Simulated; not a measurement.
# Sc (P6_3/mmc): converging λ and the resistivity, part 2 of 7

Wanted: the sensitivity of the electron–phonon results for Sc (P6_3/mmc) to each numerical setting, wrong inputs included. The first relaxation steps of the session are not shown, so no cell shown is the starting entry, unless a step says so.

DFT PBE, scalar-relativistic, plane waves, PAW.

So far. Step 2 (Tight relaxation): The largest force is now zero by symmetry and the largest stress component 0.0095 GPa, small enough for phonons. The relaxed cell has a = 3.319, c = 5.161 Å (conventional setting).

### Step 3. Resistivity: k mesh 12×12×6 (continued)

Largest shares of lambda; single rows converge slowly. Strongest modes:

```tsv
q1	q2	q3	star	branch	ħω (meV)	λ_q	half width (meV)
0.1667	0.3333	0.25	24	2	18.76	0.1608	0.3522
0.08333	0.3333	0.25	24	2	17.4	0.1605	0.3023
0.1667	0.25	0.25	24	1	17.21	0.1576	0.2905
0.25	0.3333	0.375	24	4	22.82	0.157	0.5092
0.08333	0.4167	0.25	24	2	18.54	0.1528	0.3271
0.08333	0.4167	0.375	24	4	23.7	0.151	0.5278
0.25	0.3333	0.25	24	2	20.34	0.1458	0.3754
0.08333	0.25	0.25	24	2	15.68	0.1437	0.22
```

300 K. Cumulative share of the conductivity against mean free path:

```tsv
mean free path (nm)	along x	along z
0.708	0.00229	0.00308
0.794	0.00364	0.00610
0.891	0.00487	0.00864
1	0.00557	0.0103
1.12	0.00661	0.0146
1.26	0.0124	0.0249
1.41	0.0251	0.0575
1.58	0.0580	0.117
1.78	0.143	0.226
2.00	0.206	0.362
2.24	0.350	0.518
2.51	0.629	0.709
2.82	0.787	0.764
3.16	0.851	0.866
3.55	0.951	0.995
3.98	0.991	0.996
4.47	0.991	0.996
5.01	0.995	0.998
```

Resistivity by mesh:

```tsv
mesh	T (K)	mean rho (μΩ cm)
12x12x8	20	0.01181
12x12x8	300	50.47
12x12x8	800	142.5
6x6x4	20	0.009445
6x6x4	300	55.81
6x6x4	800	158.2
```

The modes, Sc has structure finer than the step of the table below, so its rows give means over 10 cm⁻¹, whole bins alone (the curve runs from -10 to 245 cm⁻¹). Peaks (cm⁻¹: height): 163.4: 0.0668, 182.6: 0.0632, 203.5: 0.107.

Phonopy on the run's constants, 19x19x11 mesh, Gaussian sigma 2.0 cm⁻¹. Table of modes, Sc by wavenumber; means over each step:

```tsv
wavenumber (cm⁻¹)	modes, Sc (1/cm⁻¹/cell)
0	7.2e-5
10	1.3e-5
20	3.7e-4
30	6.8e-4
40	0.00164
50	0.00198
60	0.00357
70	0.00499
80	0.00663
90	0.00877
100	0.0129
110	0.0184
120	0.0258
130	0.0346
140	0.0428
150	0.0489
160	0.0596
170	0.0622
180	0.0539
190	0.0540
200	0.0886
210	0.0470
220	0.0168
230	0.00533
240	1.5e-6
```

Harmonic. Thermo, by row:

```tsv
T (K)	F_vib (meV/atom)	S (J/mol-atom/K)	C_V (J/mol-atom/K)
0	30.69	0	0
50	30.45	1.968	5.703
100	27.58	9.443	15.87
150	20.72	16.83	20.21
200	10.37	22.93	22.11
250	-2.87	27.98	23.07
300	-18.5	32.24	23.62
350	-36.18	35.91	23.96
400	-55.64	39.13	24.19
450	-76.67	41.98	24.34
500	-99.1	44.55	24.45
550	-122.8	46.89	24.54
600	-147.7	49.03	24.6
650	-173.6	51	24.65
700	-200.5	52.83	24.69
750	-228.3	54.53	24.72
800	-257	56.13	24.75
850	-286.5	57.63	24.77
900	-316.7	59.05	24.79
950	-347.7	60.39	24.8
1000	-379.3	61.66	24.82
```

By its own test the run is not converged in the mesh. λ = 0.457 and 50.5 μΩ cm at 300 K. The run's own test puts 50 % between its two finest meshes on the component of the resistivity at 300 K that moves most, so it is not converged. By the run's own test λ moves by 16 % between its two finest scattering meshes.

### Step 4. Resistivity: k mesh 6×6×3

The k mesh carries the ground state and the response; it alone departs from the middle rung (q 3×3×1, k 9×9×4, scattering 12×12×8, Methfessel–Paxton 0.2 eV or Gaussian 0.15 eV for a magnet, default cutoff).

input.yaml

```yaml
crystal:
  lattice:
    - [3.3192864496, 0.0, 0.0]
    - [-1.6596432248, 2.8745863878, 0.0]
    - [0.0, 0.0, 5.1607353775]
  atoms:
    - { symbol: Sc, position: [0.3333333333, 0.6666666667, 0.25] }
    - { symbol: Sc, position: [0.6666666667, 0.3333333333, 0.75] }
kpoints:
  mp_grid: { grid: [6, 6, 3] }
hamiltonian:
  xc: pbe
scf:
  occupations: { method: methfessel_paxton, width: 0.2 }
output:
  eigenvalues: true
phonons:
  method: dfpt
  qmesh: [3, 3, 1]
  temperatures: { t_max: 1000, t_step: 50 }
  qpath:
    path:
      - [[0.0, 0.0, 0.0], [0.5, 0.0, 0.0], [0.33333333, 0.33333333, 0.0], [0.0, 0.0, 0.0], [0.0, 0.0, 0.5], [0.5, 0.0, 0.5], [0.33333333, 0.33333333, 0.5], [0.0, 0.0, 0.5]]
      - [[0.5, 0.0, 0.5], [0.5, 0.0, 0.0]]
      - [[0.33333333, 0.33333333, 0.5], [0.33333333, 0.33333333, 0.0]]
    npoints: 10
  electrical_resistivity:
    mesh: [12, 12, 8]
    temperatures: [20.0, 50.0, 80.0, 100.0, 150.0, 200.0, 273.0, 300.0, 400.0, 500.0, 600.0, 800.0]
  superconductivity: { mesh: [12, 12, 8], eliashberg_equations: false }
```

The mesh is coarser, and so cheaper.

Run with:

```console
dft run input.yaml --threads 4 --pin off --max-ram 10240MiB --backend cpu --events-out ev --progress --plain --runs-dir out
```

Numbers of over 12 decimals in the logs are rounded to 6 here.

The log of the run:

```text
[...]
Crystal: 2 atoms, lattice volume = 49.242 Å³
Basis set: ecut = 420 eV, 965 PW (Γ), exchange–correlation on 48×48×72 points (8 copies of the dense FFT grid, shifted against one another)
Bands: 15, of which v1, the nominal top of the filled ones, is band 11 counted from 1 (10 counted from 0)
Symmetry: 24 space group operations
k-points: 14 of 108
[...]
SCF iter   1: F=—  HF=-4271.605062 eV  |F-HF|=—  |Δ(HF+E_count)|=         —  Δρ=1.56e-3  dr2=6.37e-4  ethr=1.77e-3  ⟨swp⟩=3.1  Hψ=770  notcnv=0
[...]
SCF iter   7: F=-4271.604943 eV  HF=-4271.604943 eV  |F-HF|=9.09e-13  |Δ(HF+E_count)|=  4.37e-11  S|Δr|=    0.00e0  Δρ=6.24e-8  dr2=7.72e-13  ethr=1.00e-12  ⟨swp⟩=4.9  Hψ=782  notcnv=0
SCF 1 converged in 7 iterations: F = -4271.604943 eV  dr2 = 7.72e-13
[...]
SCF iter   1: F=—  HF=-4271.605062 eV  |F-HF|=—  |Δ(HF+E_count)|=         —  Δρ=1.56e-3  dr2=6.37e-4  ethr=1.77e-3  ⟨swp⟩=3.1  Hψ=770  notcnv=0
[...]
SCF iter   7: F=-4271.604943 eV  HF=-4271.604943 eV  |F-HF|=9.09e-13  |Δ(HF+E_count)|=  4.46e-11  S|Δr|=    0.00e0  Δρ=6.24e-8  dr2=7.89e-13  ethr=1.00e-12  ⟨swp⟩=2.7  Hψ=438  notcnv=0
SCF 2 converged in 7 iterations: F = -4271.604943 eV  dr2 = 7.89e-13
[...]
SCF converged after 7 iterations
[...]
Free energy (F): -4271.604943 eV
[...]
Internal energy: -4271.593460 eV  (E = F + TS)
E sigma→0 (E₀):  -4271.602072 eV
Entropy (-TS):   -0.011482 eV (-5.741 meV/atom)
Fermi energy:    9.257649 eV
[...]
--- Band table (eV; the first three rows and the last of 14) ---
  k-point 0: bands = [... 7 lower, -18.5239, 4.1454, 7.6460, 9.8897, 10.8749, 10.8749, 11.1393, 11.3288]
  k-point 1: bands = [... 7 lower, -18.5589, 4.8741, 6.6259, 9.9232, 10.6795, 10.7177, 10.7177, 10.9799]
  k-point 2: bands = [... 7 lower, -18.5413, 4.7326, 8.1022, 9.4470, 10.1698, 10.9968, 11.2352, 11.2720]
  k-point 13: bands = [... 7 lower, -18.6106, 8.7812, 8.8686, 8.9049, 8.9049, 9.8182, 9.8182, 11.4417]
[...]
ASR residual: 1.691e-5 → 0.000e0 eV/Å²; symmetrization residual: 1.039e-12 eV/Å²
  ASR residual per site (eV/Å²): 1.69e-5 1.69e-5
  Γ frequencies (cm⁻¹): 0.00 0.00 0.00 115.56 115.56 218.29
--- Phonons (arbitrary-q DFPT): 3 irreducible q on the 3×3×1 mesh ---
[...]
interpolated dispersion: 93 rows × 6 modes
[...]
--- Electrical resistivity: potentials and phonons of a 3×3×1 supercell ---
[...]
at the Fermi level of each mesh (of a tensor a third of its trace):
[...]
12×12×8                     1.9748              3.7083    0.4910    0.5458          18.360
          6×6×4                     1.6314              3.1202    0.4146    0.4887          18.758
  resistivity on the deck's mesh, µΩ·cm:
[...]
20.00     1.6402e-2              no     1.9272e-2     1.9272e-2     1.0661e-2       3.0931e-2         3.3469e-2
     50.00      1.5085e0              no      1.8773e0      1.8773e0     7.7075e-1        2.3028e0          1.7142e0
     80.00      6.7663e0              no      8.4586e0      8.4586e0      3.3817e0        8.2441e0          6.8507e0
    100.00      1.1319e1              no      1.4155e1      1.4155e1      5.6465e0        1.2817e1          1.1072e1
    150.00      2.2849e1              no      2.8569e1      2.8569e1      1.1407e1        2.4287e1          2.1679e1
    200.00      3.3754e1              no      4.2179e1      4.2179e1      1.6905e1        3.5429e1          3.1780e1
    273.00      4.9018e1              no      6.1163e1      6.1163e1      2.4728e1        5.1362e1          4.5992e1
    300.00      5.4561e1              no      6.8035e1      6.8035e1      2.7613e1        5.7211e1          5.1164e1
    400.00      7.4844e1              no      9.3064e1      9.3064e1      3.8405e1        7.8793e1          7.0088e1
    500.00      9.4847e1              no      1.1755e2      1.1755e2      4.9439e1        1.0028e2          8.8720e1
    600.00      1.1461e2              no      1.4155e2      1.4155e2      6.0740e1        1.2167e2          1.0706e2
    800.00      1.5344e2              no      1.8810e2      1.8810e2      8.4133e1        1.6411e2          1.4281e2
[...]
Hall coefficient in a weak field at 800 K (a third of the trace): -4.605e-11 m³/C (as a tensor it moves by 38.7 % between the two finest meshes); by each state's relaxation time: -5.572e-11 m³/C; by a constant relaxation time: -2.281e-11 m³/C
[...]
vibrations of 9 cells: unjudged by the run; compare a larger repeat
[...]
--- Superconductivity: potentials and phonons of a 3×3×1 supercell ---
[...]
mesh         λ    ħω_log (meV)  μ* declared at (meV)
        12×12×8    0.4910          18.360               19.519
          6×6×4    0.4146          18.758               19.746
  λ by the species' shares of the modes' patterns: Sc 0.4910
[...]
0.08      3.218         3.286             -             -             -             -              -
      0.10      2.407         2.454             -             -             -             -              -
      0.12      1.721         1.752             -             -             -             -              -
      0.13      1.426         1.450             -             -             -             -              -
      0.14      1.163         1.182             -             -             -             -              -
      0.16      0.731         0.742             -             -             -             -              -
      0.20      0.210         0.213             -             -             -             -              -
[...]
vibrations of 9 cells: unjudged by the run; compare a larger repeat
[...]
```

It took 30 s on 4 threads of Intel Xeon Platinum 8488C (Sapphire Rapids), shared host; peak memory 0.81 GiB; 1.8 min of CPU time.

This step gave:

```yaml
zero_point_energy: 0.05862 eV/cell
highest_frequency_solved_or_plainly_interpolated: 220.9 cm⁻¹
debye_temperature_second_moment: 300 K
resistivity_at_300_k: 54.56 μΩ cm, mean of the axes
coupling_constant_lambda: 0.491
density_of_states_at_the_fermi_level: 1.975 states/eV a spin and cell
log_mean_phonon_energy_omega_log: 18.36 meV
transport_coupling_constant_lambda_tr: 0.5301, 0.5301, 0.577 (xx, yy, zz)
drude_plasma_energy: 2.964, 2.964, 4.867 eV (xx, yy, zz)
resistivity_times_mean_free_path: 14.84, 14.84, 5.299 × 10⁻¹⁶ Ω m² (xx, yy, zz)
second_moment_phonon_energy_omega: 19.52 meV
coupling_lambda_by_branch: 0.0842, 0.0986, 0.0769, 0.0876, 0.0777, 0.0661 (branches by rank of frequency)
```

Phonon-limited, linearised Boltzmann equation on a 12x12x8 mesh. Table of resistivity by temperature; values in μΩ cm:

```tsv
temperature (K)	along x	along z
20	0.0193	0.0107
50	1.88	0.771
80	8.46	3.38
100	14.2	5.65
150	28.6	11.4
200	42.2	16.9
273	61.2	24.7
300	68.0	27.6
400	93.1	38.4
500	118	49.4
600	142	60.7
800	188	84.1
```

By its own test the run is not converged in the mesh. λ = 0.491 and 54.6 μΩ cm at 300 K, against 0.457 and 50.5 in the run with k mesh 12×12×6 (+7.5 % and +8.1 %). The run's own test puts 50 % between its two finest meshes on the component of the resistivity at 300 K that moves most, more than that change; on the next coarser mesh the mean ρ changes by +7.8 % between the two runs, against +8.1 % on the finest. By the run's own test λ moves by 16 % between its two finest scattering meshes.

### Step 5. Electron–phonon run: scattering mesh 18×18×12

input.yaml: that of step 4 with these lines changed.

```diff
@@ -9,3 +9,3 @@
 kpoints:
-  mp_grid: { grid: [6, 6, 3] }
+  mp_grid: { grid: [9, 9, 4] }
 hamiltonian:
@@ -27,4 +27,4 @@
   electrical_resistivity:
-    mesh: [12, 12, 8]
+    mesh: [18, 18, 12]
     temperatures: [20.0, 50.0, 80.0, 100.0, 150.0, 200.0, 273.0, 300.0, 400.0, 500.0, 600.0, 800.0]
-  superconductivity: { mesh: [12, 12, 8], eliashberg_equations: false }
+  superconductivity: { mesh: [18, 18, 12], eliashberg_equations: false }
```

The log of the run:

```text
[...]
Crystal: 2 atoms, lattice volume = 49.242 Å³
Basis set: ecut = 420 eV, 965 PW (Γ), exchange–correlation on 48×48×72 points (8 copies of the dense FFT grid, shifted against one another)
Bands: 15, of which v1, the nominal top of the filled ones, is band 11 counted from 1 (10 counted from 0)
Symmetry: 24 space group operations
k-points: 36 of 324
[...]
SCF iter   1: F=—  HF=-4271.629181 eV  |F-HF|=—  |Δ(HF+E_count)|=         —  Δρ=2.40e-3  dr2=2.43e-3  ethr=1.77e-3  ⟨swp⟩=3.1  Hψ=1987  notcnv=0
[...]
SCF iter   7: F=-4271.628242 eV  HF=-4271.628242 eV  |F-HF|=9.09e-13  |Δ(HF+E_count)|=  1.42e-10  S|Δr|=    0.00e0  Δρ=6.87e-8  dr2=9.12e-13  ethr=1.00e-12  ⟨swp⟩=5.0  Hψ=2003  notcnv=0
SCF 1 converged in 7 iterations: F = -4271.628242 eV  dr2 = 9.12e-13
[...]
SCF iter   1: F=—  HF=-4271.629181 eV  |F-HF|=—  |Δ(HF+E_count)|=         —  Δρ=2.40e-3  dr2=2.43e-3  ethr=1.77e-3  ⟨swp⟩=3.1  Hψ=1987  notcnv=0
[...]
SCF iter   7: F=-4271.628242 eV  HF=-4271.628242 eV  |F-HF|=9.09e-13  |Δ(HF+E_count)|=  1.48e-10  S|Δr|=    0.00e0  Δρ=6.91e-8  dr2=9.48e-13  ethr=1.00e-12  ⟨swp⟩=2.0  Hψ=1081  notcnv=0
SCF 2 converged in 7 iterations: F = -4271.628242 eV  dr2 = 9.48e-13
[...]
SCF converged after 7 iterations
[...]
Free energy (F): -4271.628242 eV
[...]
Internal energy: -4271.633634 eV  (E = F + TS)
E sigma→0 (E₀):  -4271.629590 eV
Entropy (-TS):   0.005392 eV (2.696 meV/atom)
Fermi energy:    9.261590 eV
[...]
--- Band table (eV; the first three rows and the last of 36) ---
  k-point 0: bands = [... 7 lower, -18.5269, 4.1443, 7.6392, 9.8940, 10.8570, 10.8570, 11.1338, 11.3093]
  k-point 1: bands = [... 7 lower, -18.5754, 4.5618, 7.0446, 9.8419, 10.7226, 10.7226, 10.8614, 11.0832]
  k-point 2: bands = [... 7 lower, -18.5993, 5.6898, 5.6898, 10.2551, 10.2551, 10.7704, 10.7704, 10.7704]
  k-point 35: bands = [... 7 lower, -18.6037, 8.8596, 8.8596, 9.1406, 9.1406, 9.5294, 9.5294, 11.6634]
[...]
ASR residual: 2.736e-5 → 0.000e0 eV/Å²; symmetrization residual: 1.425e-12 eV/Å²
  ASR residual per site (eV/Å²): 2.74e-5 2.74e-5
  Γ frequencies (cm⁻¹): 0.00 0.00 0.00 143.46 143.46 231.00
--- Phonons (arbitrary-q DFPT): 3 irreducible q on the 3×3×1 mesh ---
[...]
interpolated dispersion: 93 rows × 6 modes
[...]
--- Electrical resistivity: potentials and phonons of a 3×3×1 supercell ---
[...]
at the Fermi level of each mesh (of a tensor a third of its trace):
[...]
18×18×12                     2.0335              3.7669    0.4495    0.4961          19.927
          9×9×6                     1.9666              3.6180    0.4347    0.4912          20.036
  resistivity on the deck's mesh, µΩ·cm:
[...]
20.00     9.2684e-3              no     1.0923e-2     1.0923e-2     5.9583e-3       1.8351e-2         2.2447e-2
     50.00      1.0081e0              no      1.2375e0      1.2375e0     5.4923e-1        1.6032e0          1.1664e0
     80.00      5.0066e0              no      6.1427e0      6.1427e0      2.7342e0        6.3267e0          5.1247e0
    100.00      8.7297e0              no      1.0702e1      1.0702e1      4.7853e0        1.0136e1          8.6059e0
    150.00      1.8516e1              no      2.2685e1      2.2685e1      1.0177e1        1.9864e1          1.7632e1
    200.00      2.7836e1              no      3.4097e1      3.4097e1      1.5314e1        2.9343e1          2.6276e1
    273.00      4.0828e1              no      4.9979e1      4.9979e1      2.2527e1        4.2885e1          3.8398e1
    300.00      4.5545e1              no      5.5734e1      5.5734e1      2.5168e1        4.7863e1          4.2809e1
    400.00      6.2865e1              no      7.6801e1      7.6801e1      3.4994e1        6.6321e1          5.9014e1
    500.00      8.0090e1              no      9.7632e1      9.7632e1      4.5008e1        8.4863e1          7.5106e1
    600.00      9.7250e1              no      1.1824e2      1.1824e2      5.5273e1        1.0347e2          9.1076e1
    800.00      1.3132e2              no      1.5867e2      1.5867e2      7.6614e1        1.4070e2          1.2253e2
[...]
vibrations of 9 cells: unjudged by the run; compare a larger repeat
[...]
--- Superconductivity: potentials and phonons of a 3×3×1 supercell ---
[...]
mesh         λ    ħω_log (meV)  μ* declared at (meV)
       18×18×12    0.4495          19.927               21.108
          9×9×6    0.4347          20.036               21.137
  λ by the species' shares of the modes' patterns: Sc 0.4495
[...]
0.08      2.507         2.554             -             -             -             -              -
      0.10      1.775         1.805             -             -             -             -              -
      0.12      1.184         1.203             -             -             -             -              -
      0.13      0.941         0.955             -             -             -             -              -
      0.14      0.732         0.742             -             -             -             -              -
      0.16      0.409         0.414             -             -             -             -              -
      0.20      0.080         0.081             -             -             -             -              -
[...]
vibrations of 9 cells: unjudged by the run; compare a larger repeat
[...]
```

It took 80 s on 4 threads; peak memory 2 GiB; 4.9 min of CPU time.

Numbers from this step:

```yaml
zero_point_energy: 0.06299 eV/cell
highest_frequency_solved_or_plainly_interpolated: 231 cm⁻¹
debye_temperature_second_moment: 322 K
resistivity_at_300_k: 45.55 μΩ cm, mean of the axes
coupling_constant_lambda: 0.4495
density_of_states_at_the_fermi_level: 2.033 states/eV a spin and cell
log_mean_phonon_energy_omega_log: 19.93 meV
transport_coupling_constant_lambda_tr: 0.4762, 0.4762, 0.5359 (xx, yy, zz)
drude_plasma_energy: 3.077, 3.077, 4.861 eV (xx, yy, zz)
resistivity_times_mean_free_path: 14.18, 14.18, 5.184 × 10⁻¹⁶ Ω m² (xx, yy, zz)
second_moment_phonon_energy_omega: 21.11 meV
coupling_lambda_by_branch: 0.0749, 0.0923, 0.0669, 0.0823, 0.0673, 0.0657 (branches by rank of frequency)
```

The Eliashberg function α²F has structure finer than the step of the table below, so its rows give means over 1 meV, whole bins alone (the curve runs from 0.112 to 28.5 meV). Peaks (meV: height): α²F 22.0: 0.517, 25.6: 0.752; α²F tr 22.0: 0.661, 25.6: 1.02.

Table of Eliashberg function α²F by phonon energy; means over each step:

```tsv
phonon energy (meV)	α²F	α²F tr
1	0	0
2	1.0e-4	0
3	6.2e-4	9.6e-5
4	0.00161	2.8e-4
5	0.00308	7.2e-4
6	0.00477	0.00152
7	0.00729	0.00286
8	0.0108	0.00486
9	0.0152	0.00750
10	0.0202	0.0109
11	0.0269	0.0157
12	0.0364	0.0229
13	0.0484	0.0332
14	0.0673	0.0499
15	0.100	0.0809
16	0.133	0.125
17	0.185	0.189
18	0.260	0.267
19	0.310	0.341
20	0.359	0.425
21	0.415	0.510
22	0.463	0.579
23	0.432	0.513
24	0.445	0.527
25	0.514	0.660
26	0.560	0.728
27	0.147	0.157
28	0.0604	0.0481
```

Resistivity, by row:

```tsv
T (K)	ρ_xx (μΩ cm)	ρ_yy	ρ_zz	ρ by Ziman's lowest order, mean	ρ by relaxation times, mean	within 2 % of the coarser mesh
20	0.01092	0.01092	0.005958	0.01835	0.02245	no
50	1.238	1.238	0.5492	1.603	1.166	no
80	6.143	6.143	2.734	6.327	5.125	no
100	10.7	10.7	4.785	10.14	8.606	no
150	22.69	22.69	10.18	19.86	17.63	no
200	34.1	34.1	15.31	29.34	26.28	no
273	49.98	49.98	22.53	42.88	38.4	no
300	55.73	55.73	25.17	47.86	42.81	no
400	76.8	76.8	34.99	66.32	59.01	no
500	97.63	97.63	45.01	84.86	75.11	no
600	118.2	118.2	55.27	103.5	91.08	no
800	158.7	158.7	76.61	140.7	122.5	no
```

By its own test the run is not converged in the mesh. λ = 0.450 and 45.5 μΩ cm at 300 K, against 0.457 and 50.5 in the run with k mesh 12×12×6 (-1.6 % and -9.7 %). The run's own test puts 10 % between its two finest meshes on the component of the resistivity at 300 K that moves most, more than that change. Other meshes differ between these two runs as well, so not all of this comes from the named setting.

(Continued in part 3 of 7.)

[Logs are printed without paths, hosts, clocks, repeated set-up lines and the standing remarks that a program may print on its own settings, such as how far it seeks lower states.]

[Hosts, paths, dates, database ids (printed as entryN), source tags and the programs' standing remarks are cut or masked in the printed files.]
